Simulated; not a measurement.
Entries from a set of simulations; values are calculated unless marked as measured.

Lattice dynamics of K(110) slab, 5 layers. The cell holds 5 atoms: 5 K. Its edges and angles: a = 4.507 Å, b = 4.507 Å, c = 53.498 Å, α = 90.0°, β = 90.0°, γ = 66.9°. Vacuum lies along c. The calculation used DFT PBEsol, scalar-relativistic, plane waves, PAW, with cutoff 420 eV, 8×8×1 k-mesh, 2×2×1 q-mesh, Methfessel-Paxton occupations, smearing width 0.15 eV in one of its runs. The space group (within 0.01 Å) is Cmmm, the area per atom is 3.73 Å² and the electronic character is no gap on this mesh. The highest optical mode at the zone centre (no LO-TO term) is 75.8 cm⁻¹, the lowest optical zone-centre mode is -7.1 cm⁻¹ and the lowest mode on the q mesh (acoustic modes at Γ apart) is -9.3 cm⁻¹. The highest frequency on the path or at a solved wavevector is 80.9 cm⁻¹. The imaginary modes on the 2×2×1 q mesh are one or more, weakly. It took 2 runs, 14 min in all on 8 threads of Arm Neoverse V2, shared host (the runs of this entry). No mode is clearly imaginary at the 3 irreducible wavevectors solved, but the lowest, 9.3i cm⁻¹, is too near zero to call. The optical modes at Γ span -7 to 76 cm⁻¹ (negative means imaginary). Values taken over the cell's volume include its vacuum. The program's warnings: eigensolver not converged, symmetry narrowed by fft grid and vibrations at or below zero. With no gap, or one that is small against the smearing, the frequencies hang on the k mesh and the smearing, most of all near Kohn anomalies. In a sheet or slab the interpolated bending branch near Γ is rough, since the rotational sum rule isn't imposed. A phonon run warned that its eigensolver left some bands unconverged in a pass. The starting cell was built on a prototype and not taken from a measurement. An optical mode within 15 cm⁻¹ of zero is at the mercy of small errors in the force constants, and even its sign is uncertain. These are harmonic frequencies at zero temperature: anharmonic shifts, linewidths and thermal expansion are left out.

[Hosts, paths, dates, database ids (printed as entryN), source tags and the programs' standing remarks are cut or masked in the printed files.]
